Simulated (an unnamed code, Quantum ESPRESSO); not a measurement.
# Quantum ESPRESSO and the unnamed code on the carriers of GeCl2 (invented, CdI2 type), part 2 of 5

How far can the band-edge numbers of GeCl2 (invented, CdI2 type) be trusted? Compute them twice, with different programs.

Quantum ESPRESSO 7.5 and the unnamed code; DFT PBEsol, scalar-relativistic, plane waves, GBRV ultrasoft pseudopotentials (the session's first sound run).

So far. Step 2 (Ground state, Quantum ESPRESSO): At this level the gap is 2.34 eV on the k-mesh of the self-consistent run, which can miss the band edges.

## (3) Bands over the whole zone, Quantum ESPRESSO

Transport needs the bands over the whole zone. They are solved at fixed density on 18×18×8 points, with empty bands.

nscf.in reads:

```
&CONTROL
  verbosity = 'high'
  calculation = 'nscf'
  prefix      = 'x'
  outdir      = './tmp'
  pseudo_dir  = './pseudo'
/
&SYSTEM
  nbnd = 23
  ibrav       = 0
  nat         = 3
  ntyp        = 2
  ecutwfc     = 45.0
  ecutrho     = 270.0
  occupations = 'fixed'
/
&ELECTRONS
  diago_full_acc = .true.
  diago_thr_init = 1.0d-9
  conv_thr         = 1.0d-12
  mixing_beta      = 0.7
  electron_maxstep = 100
/
ATOMIC_SPECIES
 Ge     72.6300  Ge.upf
 Cl     35.4500  Cl.upf
CELL_PARAMETERS angstrom
     3.851353676    0.000000000    0.000000000
    -1.925676838    3.335370122    0.000000000
     0.000000000    0.000000000    6.236632778
ATOMIC_POSITIONS crystal
 Ge     0.000000000   0.000000000   0.000000000
 Cl     0.333333333   0.666666667   0.235286238
 Cl     0.666666667   0.333333333   0.764713762
K_POINTS automatic
 18 18 8 0 0 0
```

Launch:

```bash
$ OMP_NUM_THREADS=1 mpirun -n 4 pw.x -nk 4 -in nscf.in > nscf.out
```

The program printed:

```text
[banner, memory and clock lines left out]
Program PWSCF v.7.5

     Atomic positions and unit cell read from directory:
     ./tmp/x.save/

     Message from routine setup:
     using ibrav=0 with symmetry is DISCOURAGED, use correct ibrav instead

     G-vector sticks info

     bravais-lattice index     =            0
     lattice parameter (alat)  =       7.2780  a.u.
     unit-cell volume          =     540.6351 (a.u.)^3
     number of atoms/cell      =            3
     number of atomic types    =            2
     number of electrons       =        28.00
     number of Kohn-Sham states=           23
     kinetic-energy cutoff     =      45.0000  Ry
     charge density cutoff     =     270.0000  Ry
     Exchange-correlation= SLA  PW   PSX  PSC
                           (   1   4  10   8   0   0   0)

     celldm(1)=   7.278004  celldm(2)=   0.000000  celldm(3)=   0.000000
     celldm(4)=   0.000000  celldm(5)=   0.000000  celldm(6)=   0.000000

     crystal axes: (cart. coord. in units of alat)
               a(1) = (   1.000000   0.000000   0.000000 )
               a(2) = (  -0.500000   0.866025   0.000000 )
               a(3) = (   0.000000   0.000000   1.619335 )

     reciprocal axes: (cart. coord. in units 2 pi/alat)
               b(1) = (  1.000000  0.577350 -0.000000 )
               b(2) = (  0.000000  1.154701  0.000000 )
               b(3) = (  0.000000 -0.000000  0.617537 )

     PseudoPot. # 1 for Ge read from file:
     ./pseudo/Ge.upf
     Pseudo is Ultrasoft + core correction, Zval = 14.0
     Using radial grid of  873 points,  6 beta functions with:
                l(1) =   0
                l(2) =   0
                l(3) =   1
                l(4) =   1
                l(5) =   2
                l(6) =   2
     Q(r) pseudized with  8 coefficients,  rinner =    1.400   1.400   1.400
                                                       1.400   1.400

     PseudoPot. # 2 for Cl read from file:
     ./pseudo/Cl.upf
     Pseudo is Ultrasoft + core correction, Zval =  7.0
     Using radial grid of  909 points,  6 beta functions with:
                l(1) =   0
                l(2) =   0
                l(3) =   1
                l(4) =   1
                l(5) =   2
                l(6) =   2
     Q(r) pseudized with  8 coefficients,  rinner =    1.300   1.300   1.300
                                                       1.300   1.300

     atomic species   valence    mass     pseudopotential
     Ge               14.00    72.63000     Ge( 1.00)
     Cl                7.00    35.45000     Cl( 1.00)

     12 Sym. Ops., with inversion, found

   Cartesian axes

     site n.     atom                  positions (alat units)
         1        Ge     tau(   1) = (   0.0000000   0.0000000   0.0000000  )
         2        Cl     tau(   2) = (  -0.0000000   0.5773503   0.3810073  )
         3        Cl     tau(   3) = (   0.5000000   0.2886751   1.2383280  )

   Crystallographic axes

     site n.     atom                  positions (cryst. coord.)
         1        Ge     tau(   1) = (  0.0000000  0.0000000  0.0000000  )
         2        Cl     tau(   2) = (  0.3333333  0.6666667  0.2352862  )
         3        Cl     tau(   3) = (  0.6666667  0.3333333  0.7647138  )

     number of k points=   266
                       cart. coord. in units 2pi/alat
        k(    1) = (   0.0000000   0.0000000   0.0000000), wk =   0.0007716
        k(    2) = (   0.0000000   0.0000000   0.0771922), wk =   0.0015432
        k(    3) = (   0.0000000   0.0000000   0.1543843), wk =   0.0015432
        k(    4) = (   0.0000000   0.0000000   0.2315765), wk =   0.0015432
        k(    5) = (   0.0000000   0.0000000  -0.3087687), wk =   0.0007716
        k(    6) = (   0.0000000   0.0641500   0.0000000), wk =   0.0046296
        [...]

                       cryst. coord.
        k(    1) = (   0.0000000   0.0000000   0.0000000), wk =   0.0007716
        k(    2) = (   0.0000000   0.0000000   0.1250000), wk =   0.0015432
        k(    3) = (   0.0000000   0.0000000   0.2500000), wk =   0.0015432
        k(    4) = (   0.0000000   0.0000000   0.3750000), wk =   0.0015432
        k(    5) = (   0.0000000   0.0000000  -0.5000000), wk =   0.0007716
        k(    6) = (   0.0000000   0.0555556   0.0000000), wk =   0.0046296
        [...]

     Dense  grid:    40411 G-vectors     FFT dimensions: (  40,  40,  64)

     Smooth grid:    21951 G-vectors     FFT dimensions: (  32,  32,  54)

     The potential is recalculated from file :
     ./tmp/x.save/charge-density

     negative rho (up, down):  2.997E-02 0.000E+00
     Starting wfcs are   17 randomized atomic wfcs +    6 random wfcs

     Band Structure Calculation
     Davidson diagonalization with overlap

     Computing kpt #:     1  of    67 on this pool

     Computing kpt #:     2  of    67 on this pool

     Computing kpt #:     3  of    67 on this pool

     Computing kpt #:     4  of    67 on this pool

     Computing kpt #:     5  of    67 on this pool

     Computing kpt #:     6  of    67 on this pool

     Computing kpt #:     7  of    67 on this pool

     Computing kpt #:     8  of    67 on this pool

     Computing kpt #:     9  of    67 on this pool

     Computing kpt #:    10  of    67 on this pool

     Computing kpt #:    11  of    67 on this pool

     Computing kpt #:    12  of    67 on this pool

     Computing kpt #:    13  of    67 on this pool

     Computing kpt #:    14  of    67 on this pool

     Computing kpt #:    15  of    67 on this pool

     Computing kpt #:    16  of    67 on this pool

[...]
Computing kpt #:    60  of    67 on this pool

     Computing kpt #:    61  of    67 on this pool

     Computing kpt #:    62  of    67 on this pool

     Computing kpt #:    63  of    67 on this pool

     Computing kpt #:    64  of    67 on this pool

     Computing kpt #:    65  of    67 on this pool

     Computing kpt #:    66  of    67 on this pool

     Computing kpt #:    67  of    67 on this pool

     ethr =  1.00E-09,  avg # of iterations = 41.6

     End of band structure calculation

          k = 0.0000 0.0000 0.0000 (  2767 PWs)   bands (ev):

   -21.0884 -21.0884 -21.0874 -21.0821 -21.0821 -12.1838 -11.3783  -3.8820
     0.7950   0.7950   0.8369   0.8369   1.1898   1.7660   5.3290   6.7864
     6.7864  10.4248  12.1893  12.3144  12.3144  13.7320  14.0482

          k = 0.0000 0.0000 0.0772 (  2749 PWs)   bands (ev):

   -21.0884 -21.0884 -21.0874 -21.0821 -21.0821 -12.1741 -11.3920  -3.8577
     0.7849   0.7849   0.8485   0.8485   1.0100   1.9370   5.3091   6.7753
     6.7753  10.5092  12.1260  12.2652  12.2652  13.8267  14.1434

          k = 0.0000 0.0000 0.1544 (  2761 PWs)   bands (ev):

   -21.0884 -21.0884 -21.0874 -21.0821 -21.0821 -12.1493 -11.4262  -3.7975
     0.7262   0.7694   0.7694   0.8675   0.8675   2.1994   5.2600   6.7489
     6.7489  10.7448  11.9779  12.1570  12.1570  13.9665  14.4023

          k = 0.0000 0.0000 0.2316 (  2773 PWs)   bands (ev):

   -21.0884 -21.0884 -21.0874 -21.0821 -21.0821 -12.1221 -11.4628  -3.7350
     0.5113   0.7586   0.7586   0.8819   0.8819   2.3928   5.2090   6.7229
     6.7229  11.0771  11.7767  12.0604  12.0604  13.6904  14.3511

     [... levels at further points cut ...]
          k =-0.2778 0.5453-0.2316 (  2756 PWs)   bands (ev):

   -21.0935 -21.0909 -21.0827 -21.0807 -21.0789 -11.3245 -11.2593  -4.6323
    -1.3243  -1.1752  -0.6550   0.8296   0.9443   2.7821   7.0814   7.2418
     7.7768  11.1740  11.7295  12.1945  13.0213  13.6011  14.0454

     highest occupied, lowest unoccupied level (ev):     2.8450    5.1873

     XML data file, pseudopotentials, collected wavefunctions
```

Hardware: 4 MPI ranks of Arm Neoverse V2, shared host.

This step gave:

```
gap on the band mesh : 2.342 eV
```

## (4) Effective masses, Quantum ESPRESSO

The curvature is taken from levels at small steps around each extremum, in 13 directions and at two step lengths.

bands.in, as its differences from nscf.in of step 3:

```diff
@@ -2,3 +2,3 @@
   verbosity = 'high'
-  calculation = 'nscf'
+  calculation = 'bands'
   prefix      = 'x'
@@ -34,3 +34,12 @@
  Cl     0.666666667   0.333333333   0.764713762
-K_POINTS automatic
- 18 18 8 0 0 0
+K_POINTS crystal
+ 159
+   0.000000000  0.000000000 -0.500000000 1
+   0.024518479 -0.012259240 -0.500000000 1
+   0.000000000  0.021233626 -0.500000000 1
+   0.000000000  0.000000000 -0.460296363 1
+   0.017337183  0.006345849 -0.500000000 1
+   0.017337183 -0.023683032 -0.500000000 1
+   0.017337183 -0.008668591 -0.471925289 1
+   0.017337183 -0.008668591 -0.528074711 1
+      [... 151 more points cut here ...]
```

Launch:

```bash
$ OMP_NUM_THREADS=1 mpirun -n 4 pw.x -nk 4 -in bands.in > bands.out
```

The program printed:

```text
[banner, memory and clock lines left out]
Program PWSCF v.7.5

     Atomic positions and unit cell read from directory:
     ./tmp/x.save/

     Message from routine setup:
     using ibrav=0 with symmetry is DISCOURAGED, use correct ibrav instead

     G-vector sticks info

     bravais-lattice index     =            0
     lattice parameter (alat)  =       7.2780  a.u.
     unit-cell volume          =     540.6351 (a.u.)^3
     number of atoms/cell      =            3
     number of atomic types    =            2
     number of electrons       =        28.00
     number of Kohn-Sham states=           23
     kinetic-energy cutoff     =      45.0000  Ry
     charge density cutoff     =     270.0000  Ry
     Exchange-correlation= SLA  PW   PSX  PSC
                           (   1   4  10   8   0   0   0)

     celldm(1)=   7.278004  celldm(2)=   0.000000  celldm(3)=   0.000000
     celldm(4)=   0.000000  celldm(5)=   0.000000  celldm(6)=   0.000000

     crystal axes: (cart. coord. in units of alat)
               a(1) = (   1.000000   0.000000   0.000000 )
               a(2) = (  -0.500000   0.866025   0.000000 )
               a(3) = (   0.000000   0.000000   1.619335 )

     reciprocal axes: (cart. coord. in units 2 pi/alat)
               b(1) = (  1.000000  0.577350 -0.000000 )
               b(2) = (  0.000000  1.154701  0.000000 )
               b(3) = (  0.000000 -0.000000  0.617537 )

     PseudoPot. # 1 for Ge read from file:
     ./pseudo/Ge.upf
     Pseudo is Ultrasoft + core correction, Zval = 14.0
     Using radial grid of  873 points,  6 beta functions with:
                l(1) =   0
                l(2) =   0
                l(3) =   1
                l(4) =   1
                l(5) =   2
                l(6) =   2
     Q(r) pseudized with  8 coefficients,  rinner =    1.400   1.400   1.400
                                                       1.400   1.400

     PseudoPot. # 2 for Cl read from file:
     ./pseudo/Cl.upf
     Pseudo is Ultrasoft + core correction, Zval =  7.0
     Using radial grid of  909 points,  6 beta functions with:
                l(1) =   0
                l(2) =   0
                l(3) =   1
                l(4) =   1
                l(5) =   2
                l(6) =   2
     Q(r) pseudized with  8 coefficients,  rinner =    1.300   1.300   1.300
                                                       1.300   1.300

     atomic species   valence    mass     pseudopotential
     Ge               14.00    72.63000     Ge( 1.00)
     Cl                7.00    35.45000     Cl( 1.00)

     12 Sym. Ops., with inversion, found

   Cartesian axes

     site n.     atom                  positions (alat units)
         1        Ge     tau(   1) = (   0.0000000   0.0000000   0.0000000  )
         2        Cl     tau(   2) = (  -0.0000000   0.5773503   0.3810073  )
         3        Cl     tau(   3) = (   0.5000000   0.2886751   1.2383280  )

   Crystallographic axes

     site n.     atom                  positions (cryst. coord.)
         1        Ge     tau(   1) = (  0.0000000  0.0000000  0.0000000  )
         2        Cl     tau(   2) = (  0.3333333  0.6666667  0.2352862  )
         3        Cl     tau(   3) = (  0.6666667  0.3333333  0.7647138  )

     number of k points=   159
                       cart. coord. in units 2pi/alat
        k(    1) = (   0.0000000   0.0000000  -0.3087687), wk =   0.0125786
        k(    2) = (   0.0245185  -0.0000000  -0.3087687), wk =   0.0125786
        k(    3) = (   0.0000000   0.0245185  -0.3087687), wk =   0.0125786
        k(    4) = (   0.0000000   0.0000000  -0.2842502), wk =   0.0125786
        k(    5) = (   0.0173372   0.0173372  -0.3087687), wk =   0.0125786
        k(    6) = (   0.0173372  -0.0173372  -0.3087687), wk =   0.0125786
        [...]

                       cryst. coord.
        k(    1) = (   0.0000000   0.0000000  -0.5000000), wk =   0.0125786
        k(    2) = (   0.0245185  -0.0122592  -0.5000000), wk =   0.0125786
        k(    3) = (   0.0000000   0.0212336  -0.5000000), wk =   0.0125786
        k(    4) = (   0.0000000   0.0000000  -0.4602964), wk =   0.0125786
        k(    5) = (   0.0173372   0.0063458  -0.5000000), wk =   0.0125786
        k(    6) = (   0.0173372  -0.0236830  -0.5000000), wk =   0.0125786
        [...]

     Dense  grid:    40411 G-vectors     FFT dimensions: (  40,  40,  64)

     Smooth grid:    21951 G-vectors     FFT dimensions: (  32,  32,  54)

     The potential is recalculated from file :
     ./tmp/x.save/charge-density

     negative rho (up, down):  2.997E-02 0.000E+00
     Starting wfcs are   17 randomized atomic wfcs +    6 random wfcs

     Band Structure Calculation
     Davidson diagonalization with overlap

     Computing kpt #:     1  of    40 on this pool

     Computing kpt #:     2  of    40 on this pool

     Computing kpt #:     3  of    40 on this pool

     Computing kpt #:     4  of    40 on this pool

     Computing kpt #:     5  of    40 on this pool

     Computing kpt #:     6  of    40 on this pool

     Computing kpt #:     7  of    40 on this pool

     Computing kpt #:     8  of    40 on this pool

     Computing kpt #:     9  of    40 on this pool

     Computing kpt #:    10  of    40 on this pool

     Computing kpt #:    11  of    40 on this pool

     Computing kpt #:    12  of    40 on this pool

     Computing kpt #:    13  of    40 on this pool

     Computing kpt #:    14  of    40 on this pool

     Computing kpt #:    15  of    40 on this pool

     Computing kpt #:    16  of    40 on this pool

[...]
Computing kpt #:    33  of    40 on this pool

     Computing kpt #:    34  of    40 on this pool

     Computing kpt #:    35  of    40 on this pool

     Computing kpt #:    36  of    40 on this pool

     Computing kpt #:    37  of    40 on this pool

     Computing kpt #:    38  of    40 on this pool

     Computing kpt #:    39  of    40 on this pool

     Computing kpt #:    40  of    40 on this pool

     ethr =  1.00E-09,  avg # of iterations = 33.0

     End of band structure calculation

          k = 0.0000 0.0000-0.3088 (  2786 PWs)   bands (ev):

   -21.0884 -21.0884 -21.0874 -21.0821 -21.0821 -12.1099 -11.4789  -3.7084
     0.4318   0.7548   0.7548   0.8872   0.8872   2.4632   5.1873   6.7122
     6.7122  11.3437  11.5762  12.0231  12.0231  13.5089  14.4036

          k = 0.0245-0.0000-0.3088 (  2786 PWs)   bands (ev):

   -21.0885 -21.0884 -21.0874 -21.0821 -21.0821 -12.1075 -11.4777  -3.7112
     0.4314   0.7329   0.7410   0.8838   0.8941   2.4702   5.2048   6.7124
     6.7181  11.3239  11.5812  12.0081  12.0324  13.5209  14.3970

          k = 0.0000 0.0245-0.3088 (  2786 PWs)   bands (ev):

   -21.0885 -21.0884 -21.0874 -21.0821 -21.0821 -12.1075 -11.4777  -3.7112
     0.4314   0.7323   0.7417   0.8831   0.8946   2.4702   5.2048   6.7124
     6.7181  11.3239  11.5812  12.0081  12.0324  13.5209  14.3970

          k = 0.0000 0.0000-0.2843 (  2786 PWs)   bands (ev):

   -21.0884 -21.0884 -21.0874 -21.0821 -21.0821 -12.1112 -11.4771  -3.7113
     0.4400   0.7552   0.7552   0.8867   0.8867   2.4560   5.1896   6.7134
     6.7134  11.2975  11.6150  12.0270  12.0270  13.5282  14.3977

     [... levels at further points cut ...]
          k = 0.1909 0.2532-0.0283 (  2749 PWs)   bands (ev):

   -21.0928 -21.0878 -21.0850 -21.0826 -21.0793 -11.8242 -11.2575  -4.1812
    -0.7439  -0.5522   0.3884   0.6511   1.1067   2.6592   6.4671   6.8055
     7.4230  10.4303  10.9592  11.8776  13.4001  14.1541  14.6245

     XML data file, pseudopotentials, collected wavefunctions
```

Hardware: 4 MPI ranks.

Numbers from this step:

```yaml
gap: 2.342 eV
least_direct_gap_at_the_extrema: 2.724 eV
```

Principal masses from central differences at 0.008 and 0.03 1/Å; none where several bands meet, where no mass tensor could be fitted or where the gap at the point is too small for a parabola; 0.04 and 0.08 1/Å away from Γ, extrapolated to zero step, since the plane-wave count jumps with k; further search points (duplicates, points on the flank of a listed extremum, points without a mass tensor) are left out. Band extrema:

```
      band  point      k1      k2   k3  valleys in the zone  degeneracy  E - E_VBM (eV)  direct gap there (eV)  m1 (m_e)  m2 (m_e)  m3 (m_e)  DOS mass of one valley (m_e)  conductivity mass (m_e)  non-parabolicity (1/eV)
conduction      A       0       0  0.5                    1           1           2.342                  2.724     0.345     0.345      2.62                         0.678                    0.486                        -
   valence      H  0.3333  0.3333  0.5                    2           1               0                  4.261      1.22      1.22      1.63                          1.34                     1.33                        -
```

Cartesian directions of the cell. Directional masses, by row:

```
      band  point  branch from the edge  offset from the edge (eV)  m along 100 (m_e)  m along 010 (m_e)  m along 001 (m_e)  m along 110 (m_e)  m along 101 (m_e)  m along 011 (m_e)  m along 111 (m_e)
conduction      A                     1                          0              0.345              0.345               2.62              0.345               0.61               0.61              0.486
   valence      H                     1                          0               1.22               1.22               1.63               1.22               1.39                1.4               1.33
```

The refined gap is 2.342 eV, within a few meV of the value on the ground-state mesh.

[end of part 2 of 5]

[Launcher and loader lines and one remark on files are left out of these logs.]

[Logs are printed without paths, hosts, clocks, repeated set-up lines and the standing remarks that a program may print on its own settings, such as how far it seeks lower states.]

[Hosts, paths, dates, database ids (printed as entryN), source tags and the programs' standing remarks are cut or masked in the printed files.]
